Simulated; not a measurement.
**C(111) with CF3 on 25 % of the top atoms and H on the rest: bands and core levels**

Aim: core-level components, unfolded bands and work function of C(111) with CF3 on 25 % of the top atoms and H on the rest.

Calculated with an electronic-structure code; DFT, PBE, plane-wave PAW, default files, scalar-relativistic.

## Step 1: Set-up

The cell holds 35 atoms: 3 F, 25 C and 7 H. Cell: a = 5.044 Å, b = 5.044 Å, c = 21.668 Å, α = 90.0°, β = 90.0°, γ = 60.0°. It derives from C. How the cell was made: terminated face; group: CF3; share of top atoms: 0.25; rest: H; oxygen in back bonds: 0; lower face: H. Regions: ad, 7 atoms (1 C, 3 F and 3 H); L1, 4 atoms (4 C); L2, 4 atoms (4 C); L3, 4 atoms (4 C); mid, 4 atoms (4 C); rest, 12 atoms (8 C and 4 H). Vacuum lies along c.

## Step 2: Layer-resolved bands, DOS and potential

The main run: bands along the zone's path, each state's share in the top and middle regions, the DOS and the planar potential. The cell holds 4 small cells, so the bands are unfolded.

Contents of input.yaml:

```yaml
crystal:
  lattice:
    - [5.044499777, 0.0, 0.0]
    - [2.5222498885, 4.3686649563, 0.0]
    - [0.0, 0.0, 21.6679089229]
  atoms:
    - { symbol: F, position: [0.1398265082, 0.1429838607, 0.6930974094] }
    - { symbol: F, position: [0.7171896312, 0.1398265082, 0.6930974094] }
    - { symbol: F, position: [0.1429838607, 0.7171896312, 0.6930974094] }
    - { symbol: C, position: [0.0, 0.0, 0.6667640436] }
    - { symbol: H, position: [0.5025195037, -0.0055551095, 0.6365014203] }
    - { symbol: H, position: [-0.0055551095, 0.5030356057, 0.6365014203] }
    - { symbol: H, position: [0.5030356057, 0.5025195037, 0.6365014203] }
    - { symbol: C, position: [0.0, 0.0, 0.5911704462] }
    - { symbol: C, position: [0.5003765313, -0.0009529406, 0.5864523946] }
    - { symbol: C, position: [-0.0009529406, 0.5005764093, 0.5864523946] }
    - { symbol: C, position: [0.5005764093, 0.5003765313, 0.5864523946] }
    - { symbol: C, position: [0.8334713338, 0.3331450666, 0.5650157985] }
    - { symbol: C, position: [0.3333333333, 0.3333333333, 0.5641784671] }
    - { symbol: C, position: [0.8333835996, 0.8334713338, 0.5650157985] }
    - { symbol: C, position: [0.3331450666, 0.8333835996, 0.5650157985] }
    - { symbol: C, position: [0.8347049774, 0.3306664346, 0.4932814481] }
    - { symbol: C, position: [0.3333333333, 0.3333333333, 0.4928760403] }
    - { symbol: C, position: [0.834628588, 0.8347049774, 0.4932814481] }
    - { symbol: C, position: [0.3306664346, 0.834628588, 0.4932814481] }
    - { symbol: C, position: [0.1666232507, 0.1665507523, 0.4692527426] }
    - { symbol: C, position: [0.6668259969, 0.1666232507, 0.4692527426] }
    - { symbol: C, position: [0.1665507523, 0.6668259969, 0.4692527426] }
    - { symbol: C, position: [0.6666666667, 0.6666666667, 0.4699990924] }
    - { symbol: C, position: [0.1666666667, 0.1666666667, 0.398047275] }
    - { symbol: C, position: [0.6666666667, 0.1666666667, 0.398047275] }
    - { symbol: C, position: [0.1666666667, 0.6666666667, 0.398047275] }
    - { symbol: C, position: [0.6666666667, 0.6666666667, 0.398047275] }
    - { symbol: C, position: [0.0, 0.0, 0.374286233] }
    - { symbol: C, position: [0.5, 0.0, 0.374286233] }
    - { symbol: C, position: [0.0, 0.5, 0.374286233] }
    - { symbol: C, position: [0.5, 0.5, 0.374286233] }
    - { symbol: H, position: [0.0, 0.0, 0.323058401] }
    - { symbol: H, position: [0.5, 0.0, 0.323058401] }
    - { symbol: H, position: [0.0, 0.5, 0.323058401] }
    - { symbol: H, position: [0.5, 0.5, 0.323058401] }
kpoints:
  mp_grid: { grid: [6, 6, 1] }
scf:
  occupations: { method: fermi_dirac, width: 0.02 }
  n_extra_bands: 25
hamiltonian:
  xc: pbe
  pseudopotentials: { kind: paw }
output:
  forces: true
  write_potential: true
  volumetric_format: []
  dos:
    projected:
      site_lists:
        adsorbate: [3, 0, 1, 2, 4, 5, 6]
        layer_1: [7, 8, 9, 10]
        layer_2: [11, 12, 13, 14]
        layer_3: [15, 16, 17, 18]
        middle: [19, 20, 21, 22]
        other_layers: [23, 24, 25, 26, 27, 28, 29, 30, 31, 32, 33, 34]
    de: 0.05
    e_range: [-30, 12]
    method: { smearing: { sigma: 0.12, scheme: gaussian } }
  eigenstates:
    kpoints:
      - [0.33333333, -0.33333333, 0.0]
      - [0.25, -0.375, 0.0]
      - [0.16666667, -0.41666667, 0.0]
      - [0.08333333, -0.45833333, 0.0]
      - [0.0, 0.5, 0.0]
      - [-0.08333333, 0.45833333, 0.0]
      # [... 29 more points ...]
      - [0.25, 0.5, 0.0]
      - [0.29166667, -0.41666667, 0.0]
    e_range: [-8.0, 6.0]
    unfold:
      supercell_matrix: [[2, 0, 0], [0, 2, 0], [0, 0, 1]]
      layers:
        axis: 3
        edges: [0.138454, 0.426156, 0.426256, 0.573691, 0.573791, 0.877699]
efield:
  axis: 3
  dipole_correction: true
```

On the command line:

```sh
> dft run input.yaml --threads 4 --pin off --max-ram 11264MiB --backend cpu --events-out ev --progress --plain --runs-dir out
```

Numbers of over 12 decimals in the logs are rounded to 6 here.

The log of the run:

```text
scf.n_extra_bands = 25 over 64 filled bands (N_el = 128.0): the run solves 89 bands
Engine: dft, aarch64-unknown-linux-gnu
Pseudopotentials: kind: paw
Pseudopotential: F, paw, valence charge 7, recommended cutoff 420 eV (normal), F.paw
Pseudopotential: C, paw, valence charge 4, recommended cutoff 420 eV (normal), C.paw
Pseudopotential: H, paw, valence charge 1, recommended cutoff 420 eV (normal), H.paw
Functional definition: PBE
  parameter kappa = 0.804
  parameter beta = 0.066725
  exchange = pbe_x(kappa = kappa, mu = beta*pi^2/3)
  correlation = pbe_c(beta = beta)
Crystal: 35 atoms, lattice volume = 477.512 Å³
Basis set: ecut = 420 eV, 9415 PW (Γ), exchange–correlation on 72×72×300 points (8 copies of the dense FFT grid, shifted against one another)
Bands: 89, of which v1, the nominal top of the filled ones, is band 64 counted from 1 (63 counted from 0)
Symmetry: 3 space group operations
Space group: P3 (ITA 143), of the structure as read, at distance tolerance 7.8e-5 Å
k-points: 8 of 36 (time reversal used)
Non-local potential: F, projectors of the file, l = 0: 2, l = 1: 2, l = 2: 1
Non-local potential: C, projectors of the file, l = 0: 2, l = 1: 2, l = 2: 1
Non-local potential: H, projectors of the file, l = 0: 2, l = 1: 1
PAW form: soft (Blöchl's): semilocal exchange-correlation on the pseudo side does not see the compensation charge
PAW one-centre angular grid: F, 110 points (default); XC on 64 Gauss nodes
PAW one-centre angular grid: C, 110 points (default); XC on 64 Gauss nodes
PAW one-centre angular grid: H, 110 points (default); XC on 64 Gauss nodes
Initial density: superposition of atomic densities (neutral atoms: chi_scale 0, normalization atom), corrected by the library's trained network
Initial wavefunctions: pseudopotential atomic-orbital guess
Functional: x = pbe(κ = 0.804, μ = 0.219515), c = pbe(β = 0.066725)
SCF iter   1: F=—  HF=-8806.157986 eV  |F-HF|=—  |Δ(HF+E_count)|=         —  Δρ=3.95e-3  dr2=1.20e-1  ethr=1.77e-3  p=-0.050 e·Å  D=-1.88e-2 V/Å  ΔV_dip=0.41 eV  dr2_dipole=2.96e-2  V_vac-E_F(+/−)=3.28/2.87 eV  ⟨swp⟩=15.5  Hψ=5679  notcnv=0  defer=71
efield: sawtooth ramp at fractional position 0.9581 (placed from the atoms, in the widest stretch of the axis that holds none; the zero of the levels goes with the place), width 0.1000; the density the first Hamiltonian is built on has a dipole p = -0.050 e·Å; the dipole correction subtracts the counter field D = -1.88e-2 V/Å, which shifts the + side's vacuum level by +0.41 eV against the − side's; the planar-averaged density in the ramp window peaks in size at 1.7e-4 e/Å³
preconditioner: auto → Resta (q_TF=auto, 2.191 Å⁻¹)  ε∞=2.4  [insulator: Δε(μ)=3.342 eV  Ē_g=15.862 eV  σ=0.020 eV  W_gap=1.00  n_scr=80 (ndim 8)  ℏωp=19.1 eV  f_vac=0.541  D(μ)=0.00/eV (n_scr^D=0)  ε∞_Penn≈2.4  vacuum switching on, ρ_ref=1.8e-2 e/Å³]
SCF iter   2: F=—  HF=-8806.135344 eV  |F-HF|=—  |Δ(HF+E_count)|=   2.26e-2  Δρ=2.31e-3  dr2=2.10e-2  ethr=9.39e-5  p=-0.160 e·Å  D=-6.06e-2 V/Å  ΔV_dip=1.31 eV  dr2_dipole=3.15e-4  V_vac-E_F(+/−)=3.78/2.47 eV  ⟨swp⟩=3.6  Hψ=1329  notcnv=0  defer=147
SCF iter   3: F=—  HF=-8806.135381 eV  |F-HF|=—  |Δ(HF+E_count)|=   3.67e-5  Δρ=1.06e-3  dr2=3.97e-3  ethr=1.64e-5  p=-0.165 e·Å  D=-6.26e-2 V/Å  ΔV_dip=1.36 eV  dr2_dipole=1.21e-4  V_vac-E_F(+/−)=3.75/2.39 eV  ⟨swp⟩=3.4  Hψ=1068  notcnv=0  defer=147
SCF iter   4: F=—  HF=-8806.136464 eV  |F-HF|=—  |Δ(HF+E_count)|=   1.08e-3  Δρ=1.97e-4  dr2=2.61e-4  ethr=3.10e-6  p=-0.185 e·Å  D=-7.02e-2 V/Å  ΔV_dip=1.52 eV  dr2_dipole=2.09e-5  V_vac-E_F(+/−)=3.78/2.26 eV  ⟨swp⟩=3.9  Hψ=1109  notcnv=0  defer=147
SCF iter   5: F=—  HF=-8806.136465 eV  |F-HF|=—  |Δ(HF+E_count)|=   1.56e-6  Δρ=7.33e-5  dr2=2.43e-5  ethr=2.04e-7  p=-0.184 e·Å  D=-6.99e-2 V/Å  ΔV_dip=1.51 eV  dr2_dipole=1.52e-6  V_vac-E_F(+/−)=3.77/2.25 eV  ⟨swp⟩=3.0  Hψ=1158  notcnv=0  defer=147
SCF iter   6: F=—  HF=-8806.136341 eV  |F-HF|=—  |Δ(HF+E_count)|=   1.24e-4  Δρ=2.77e-5  dr2=3.38e-6  ethr=1.90e-8  p=-0.185 e·Å  D=-7.01e-2 V/Å  ΔV_dip=1.52 eV  dr2_dipole=6.90e-9  V_vac-E_F(+/−)=3.77/2.25 eV  ⟨swp⟩=2.0  Hψ=1227  notcnv=0  defer=147
SCF iter   7: F=—  HF=-8806.136342 eV  |F-HF|=—  |Δ(HF+E_count)|=   8.70e-7  Δρ=7.80e-6  dr2=1.81e-7  ethr=2.64e-9  p=-0.185 e·Å  D=-7.01e-2 V/Å  ΔV_dip=1.52 eV  dr2_dipole=1.24e-11  V_vac-E_F(+/−)=3.77/2.25 eV  ⟨swp⟩=2.0  Hψ=1077  notcnv=0  defer=147
SCF iter   8: F=-8806.136342 eV  HF=-8806.136342 eV  |F-HF|=8.26e-9  |Δ(HF+E_count)|=   1.20e-7  Δρ=2.47e-6  dr2=2.37e-8  ethr=7.81e-11  p=-0.185 e·Å  D=-7.01e-2 V/Å  ΔV_dip=1.52 eV  dr2_dipole=8.17e-10  V_vac-E_F(+/−)=3.77/2.25 eV  ⟨swp⟩=30.1  Hψ=8268  notcnv=0
SCF 1 converged in 8 iterations: F = -8806.136342 eV  dr2 = 2.37e-8
  greatest PAW one-centre occupation: 0.935 electrons in one spin orbital (limit 2), on the F atom at site 1 (counted from 0), in its partial waves of l = 0
NSCF: frozen V_eff on 37 k-points
efield: sawtooth ramp at fractional position 0.9581 (kept from the solve that this one continues, or follows in the run), width 0.1000; the density the first Hamiltonian is built on has a dipole p = -0.185 e·Å; the dipole correction subtracts the counter field D = -7.01e-2 V/Å, which shifts the + side's vacuum level by +1.52 eV against the − side's; the planar-averaged density in the ramp window peaks in size at 2.3e-6 e/Å³
WARN: The output density's exchange-correlation potential varies sharply where the density is thin. Do not read a vacuum level from v_tot or v_xc, or from such a field of the output density. On a cell that repeats whose density bears no net charge and no dipole along the vacuum's axis use v_es (v_loc + v_h of the components); under efield.dipole_correction with no amplitude use v_es + v_field, which holds any externa [...]
SCF converged after 8 iterations
Free energy (F): -8806.136342 eV
Harris-Foulkes:  -8806.136342 eV  (|F-HF|=8.26e-9)
Internal energy: -8806.136342 eV  (E = F + TS)
E sigma→0 (E₀):  -8806.136342 eV
Fermi energy:    2.981825 eV
Dipole field:    D = -0.070104 V/Å  (p = -0.184998 e·Å, saw-weighted, corrected)
Work function:   Φ+ = 3.7717 eV   Φ− = 2.2530 eV
Levels:          The Fermi level and band energies are counted from a zero that moves with the ramp; work functions are not
--- Per-component energies (eV) ---
  E_band       = -972.990178
  E_kinetic    = 3016.038490
  E_local      = -92538.267013  (includes V_loc(G=0)·N_el)
  E_nonlocal   = 898.664115
  E_hartree    = 44956.137374
  E_xc         = -1516.477632
  E_vxc        = -1894.787966  (∫ρ·V_xc dr)
  E_paw        = -3085.810498  (= ΣΔE_a)
  E_vpaw       = -369.336226  (= ΣTr[D̂ρ^β])
  E_aug_tail   = -0.003355  (compensation charges beyond the density's cutoff)
  E_efield     = 0.006485  (sawtooth field / dipole correction)
  E_vefield    = 2.425365  (∫n·V_field dr)
  E_ewald      = 39463.575692
  E_smearing   = -0.000000  (= −TS)
  E_closure    = 0.000000  (closes the sum)
  Σ components = -8806.136342   (vs F -8806.136342, Δ=0.00e0)
--- Forces (eV/Å), atoms counted from 1 ---
  atom   1  F      0.00398310    -0.00225740     0.00988541
  atom   2  F     -0.00003659     0.00457817     0.00988541
  atom   3  F     -0.00394652    -0.00232077     0.00988541
  atom   4  C      0.00000000    -0.00000000    -0.02485409
  atom   5  H      0.00034814     0.00172780    -0.00363796
  atom   6  H      0.00132224    -0.00116540    -0.00363796
  atom   7  H     -0.00167039    -0.00056240    -0.00363796
  atom   8  C      0.00000000     0.00000000    -0.00780880
  atom   9  C      0.00363184    -0.02022346    -0.01050240
  atom  10  C     -0.01932996     0.00696646    -0.01050240
  atom  11  C      0.01569811     0.01325700    -0.01050240
  atom  12  C      0.00259585    -0.01181735     0.00563901
  atom  13  C     -0.00000000    -0.00000000     0.00485905
  atom  14  C      0.00893620     0.00815674     0.00563901
  atom  15  C     -0.01153205     0.00366061     0.00563901
  atom  16  C     -0.00070007     0.01047932     0.00812201
  atom  17  C      0.00000000     0.00000000     0.01053933
  atom  18  C     -0.00872533    -0.00584594     0.00812201
  atom  19  C      0.00942539    -0.00463338     0.00812201
  atom  20  C     -0.00170644     0.00346481    -0.01418362
  atom  21  C     -0.00214739    -0.00321023    -0.01418362
  atom  22  C      0.00385383    -0.00025458    -0.01418362
  atom  23  C      0.00000000    -0.00000000    -0.01025165
  atom  24  C     -0.02877714    -0.01852106    -0.95138000
  atom  25  C      0.03042828    -0.01566121    -0.95138000
  atom  26  C     -0.00165114     0.03418227    -0.95138000
  atom  27  C     -0.00000000     0.00000000    -0.68132870
  atom  28  C      0.00000000    -0.00000000     0.73360043
  atom  29  C     -0.00003221     0.00324877     0.80106383
  atom  30  C      0.00282962    -0.00159649     0.80106383
  atom  31  C     -0.00279741    -0.00165228     0.80106383
  atom  32  H      0.00000000     0.00000000     0.10762894
  atom  33  H      0.00017743    -0.00640246     0.11092610
  atom  34  H     -0.00563341     0.00304757     0.11092610
  atom  35  H      0.00545598     0.00335489     0.11092610
  max |Σ_I F_I| component: 1.82e-4 eV/Å
--- Band table (eV; the first three rows and the last of 8) ---
  k-point 0: bands = [... 60 lower, 0.4528, 0.4528, 1.5122, 1.5122, 4.4377, 5.8931, 6.2775, 6.9641, ... 21 higher]
  k-point 1: bands = [... 60 lower, 0.1424, 0.2145, 0.7994, 1.2529, 4.6031, 6.1079, 6.4072, 6.7338, ... 21 higher]
  k-point 2: bands = [... 60 lower, -0.8290, -0.5937, 0.0986, 0.5986, 5.0830, 6.4922, 6.7282, 6.8349, ... 21 higher]
  k-point 7: bands = [... 60 lower, -2.1467, -0.3550, -0.1966, -0.1056, 6.3646, 6.3711, 6.3746, 7.1380, ... 21 higher]
```

The job ended after 2.8 min (4 threads of Arm Neoverse N1, shared host; peak memory 1.9 GiB; 11 min of CPU time).

Numbers from this step:

```yaml
free_energy: -8806.1363 eV
fermi_energy: 2.982 eV
symmetry_operations: 3
gap_on_the_k_mesh: 2.926 eV
zero_of_energy: valence-band maximum
share_of_occupied_states_in_no_projected_shell: 0.0039 of the occupied states in the window
ionisation_potential_upper_face: 5.241 eV
upper_vacuum_level_less_the_lowest_empty_level_kohn_sham_affinity: 2.316 eV
ionisation_potential_lower_face: 3.723 eV
```

A(k,E), total over k along the path and E. Zero: valence-band maximum.

Ten even steps from '0' (0.01 eV⁻¹) to '9' (3.49 eV⁻¹), each cell a mean:
```
333212556668996334544444422233
111231253443334544423432321111
111133235334443356333345422111
000001202543334542233321100000
000000120034553101310000000000
000000013100100022000000000000
000000000232223310000000000000
000000000001210000000000000000
000000000000000000000000000000
000000000000000000000000000000
000000000000000000000000000000
000000000003641000000000000000
000000000145345310000000000000
000000013467996542000000000000
000001223665556645410000000000
000012124556456442364100000000
000220144341013553313666420000
012111544420001245242112343200
233235566632222565644443223442
965345434212221123345444542248
544465454222222132334666566565
232443442110001114332332346632
```
Columns: k along the path (Å⁻¹) from 0 to 3.93; rows upwards: E (eV) from -6.23 to 7.17.

A(k,E), top over k along the path and E. Zero: valence-band maximum.

Values in eV⁻¹, 12 rows by 16 columns, each cell a mean:
```
0.32 0.28 0.29 0.50 0.63 0.53 0.64 0.57 0.46 0.60 0.46 0.45 0.43 0.30 0.26 0.31
0.29 0.32 0.31 0.34 0.64 0.57 0.46 0.49 0.67 0.56 0.37 0.37 0.43 0.36 0.33 0.30
0.02 0.02 0.02 0.03 0.07 0.38 0.57 0.52 0.23 0.06 0.07 0.08 0.06 0.05 0.03 0.02
0.01 0.01 0.01 0.01 0.02 0.03 0.05 0.04 0.02 0.01 0.01 0.01 0.01 0.01 0.01 0.01
0.00 0.00 0.00 0.01 0.01 0.01 0.02 0.02 0.01 0.01 0.01 0.01 0.01 0.01 0.00 0.00
0.00 0.00 0.00 0.01 0.01 0.02 0.03 0.02 0.01 0.01 0.01 0.01 0.01 0.01 0.00 0.00
0.00 0.01 0.01 0.01 0.02 0.13 0.26 0.22 0.07 0.02 0.01 0.01 0.01 0.01 0.01 0.00
0.01 0.01 0.03 0.11 0.20 0.47 0.62 0.59 0.36 0.19 0.04 0.02 0.02 0.02 0.01 0.01
0.03 0.04 0.15 0.11 0.32 0.38 0.24 0.29 0.37 0.27 0.28 0.21 0.12 0.06 0.04 0.03
0.17 0.23 0.20 0.41 0.42 0.22 0.08 0.11 0.33 0.37 0.33 0.25 0.26 0.28 0.23 0.16
0.52 0.46 0.45 0.47 0.53 0.39 0.38 0.39 0.46 0.51 0.50 0.64 0.70 0.57 0.41 0.52
0.65 0.55 0.68 0.64 0.51 0.51 0.55 0.54 0.46 0.55 0.54 0.62 0.60 0.70 0.80 0.67
```
Columns: k along the path (Å⁻¹) from 0 to 3.93; rows upwards: E (eV) from -6.23 to 7.17.

A(k,E), middle over k along the path and E. Zero: valence-band maximum.

Values in eV⁻¹, 12 rows by 16 columns, each cell a mean:
```
0.27 0.26 0.16 0.27 0.47 0.59 0.88 0.70 0.33 0.28 0.33 0.44 0.37 0.43 0.21 0.26
0.08 0.09 0.11 0.09 0.13 0.16 0.19 0.18 0.21 0.35 0.38 0.51 0.72 0.29 0.14 0.08
0.01 0.01 0.01 0.03 0.03 0.05 0.08 0.07 0.05 0.07 0.12 0.08 0.05 0.02 0.01 0.01
0.00 0.00 0.00 0.01 0.02 0.04 0.05 0.05 0.04 0.02 0.01 0.01 0.01 0.01 0.00 0.00
0.00 0.00 0.00 0.01 0.01 0.02 0.03 0.02 0.01 0.01 0.01 0.01 0.01 0.01 0.00 0.00
0.00 0.00 0.00 0.01 0.02 0.03 0.07 0.05 0.02 0.01 0.01 0.01 0.01 0.01 0.00 0.00
0.00 0.01 0.01 0.02 0.05 0.40 0.80 0.69 0.20 0.03 0.02 0.01 0.01 0.01 0.01 0.00
0.01 0.01 0.04 0.25 0.51 0.92 0.94 0.92 0.81 0.52 0.08 0.03 0.03 0.02 0.01 0.01
0.02 0.05 0.34 0.25 0.66 0.89 1.03 1.05 0.75 0.49 0.76 0.57 0.31 0.11 0.04 0.02
0.13 0.37 0.23 0.70 0.77 0.61 0.09 0.22 0.76 0.73 0.36 0.41 0.58 0.68 0.39 0.12
0.88 0.49 0.59 0.63 0.73 0.30 0.22 0.23 0.51 0.61 0.71 0.56 0.42 0.32 0.42 0.85
0.34 0.39 0.55 0.47 0.42 0.06 0.04 0.04 0.16 0.40 0.35 0.60 0.66 0.64 0.69 0.39
```
Columns: k along the path (Å⁻¹) from 0 to 3.93; rows upwards: E (eV) from -6.23 to 7.17.

A(k,E), bottom over k along the path and E. Zero: valence-band maximum.

Ten even steps from '_' (0.00 eV⁻¹) to '@' (1.38 eV⁻¹), each cell a mean:
```
======--....--::--==--++****--..::::----==++++++==::::----==
____..--==..__::..::::::..::::--::::::..==++--::::::....____
________--==....::..............::::::--==::::--::....______
__________--**____::::........::..__::++--::..______________
____________::**..__....::....____--**::____________________
______________::##--__________..**++..______________________
________________..++##++==++**##::__________________________
____________________..::==--..______________________________
____________________________________________________________
____________________________________________________________
____________________________________________________________
______________________--++==..______________________________
__________________..====----==::____________________________
______________..::--++##@@@@**==--..________________________
____________::..--++**++----****--==--..____________________
________....__::==++==--::::--====::::==--..________________
______....____==----::______..--------..::======--..________
____........++--==--..________..----::==--......::--::..____
..::::::::====++++==::::....::--++====--========::..------..
##++==::--==----::..__............--::::::------====..::==##
==--::--==--::--..______________....::....::::--::++++--++==
..::::----::==::__________________::::::..::::__..::++++::..
```
Columns: k along the path (Å⁻¹) from 0 to 3.93; rows upwards: E (eV) from -6.23 to 7.17.

[end of part 1 of 3]

[Logs are printed without paths, hosts, clocks, repeated set-up lines and the standing remarks that a program may print on its own settings, such as how far it seeks lower states.]

[Hosts, paths, dates, database ids (printed as entryN), source tags and the programs' standing remarks are cut or masked in the printed files.]

[Maps of the electrostatic potential energy from the program leave out the sawtooth potential of an applied field or a dipole correction, so their vacuum need not be flat; work functions include it.]
